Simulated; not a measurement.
Entries from a set of simulations; values are calculated unless marked as measured.

**Tc of Au-Pt-Pt-Au stack of (111) layers from its phonons**

The cell holds 4 atoms: 2 Au and 2 Pt. Its edges and angles: a = 2.745 Å, b = 2.745 Å, c = 37.379 Å, α = 90.0°, β = 90.0°, γ = 120.0°. Vacuum lies along c.

* method: DFT PBEsol, scalar-relativistic, plane waves, PAW; PAW set soft_1
* program: unnamed code
* settings of one run: cutoff 420 eV, 12×12×1 k-mesh, Methfessel-Paxton occupations, smearing width 0.2 eV, 18×18×1 scattering mesh, 3×3×1 q-mesh, PAW set soft 1
* cost: 9 runs, 47 min in all on 4 threads of Arm Neoverse V1, shared host (the runs of this entry)
* notes: In doubt: the program doubts the meshes or the phonons of the coupling sums (in some of the runs), which bears on λ, Tc and transport values. Values taken over the cell’s volume include its vacuum. The program’s warnings: eigensolver not converged and symmetry narrowed by fft grid. The resistivity is not converged: the component that moves most changes by 37 % between the two finest meshes at 300 K. No spin–orbit coupling, which matters for Au and Pt. The structure is a hand-built model. By the run’s own test λ is not converged in the fine mesh: it moves by 46 % between the two finest, and by up to 61 % in the other runs. The run’s transport test calls it not converged in the mesh; ρ(300 K) moves by 37 % in the component that moves most. μ* is a typed number, phonons are harmonic, and spin fluctuations are left out; at μ* = 0.13 McMillan’s formula turns 1 % in λ into about 3.3 % in Tc.
* meshes: q 3×3×1, k 12×12×1, scattering 18×18×1
* coupling constant λ: 0.646
* log mean phonon energy ħω_log: 5.60 meV
* Allen–Dynes Tc at μ* = 0.1: 1.91 K
* Allen–Dynes Tc at μ* = 0.13: 1.4 K
* anisotropic Eliashberg Tc at μ* = 0.1: 1.9 K
* anisotropic Eliashberg Tc at μ* = 0.13: 1.34 K

In the last run (PBEsol, q 3×3×1, k 12×12×1, scattering 18×18×1), with λ = 0.65 and ħω_log = 5.60 meV, Tc at μ* = 0.13 is 1.4 K by McMillan's formula, 1.4 K by Allen and Dynes's and 1.3 K by the anisotropic Eliashberg equations. Raising μ* from 0.10 to 0.16 lowers the Allen–Dynes value from 1.9 to 0.96 K.

[Hosts, paths, dates, database ids (printed as entryN), source tags and the programs' standing remarks are cut or masked in the printed files.]
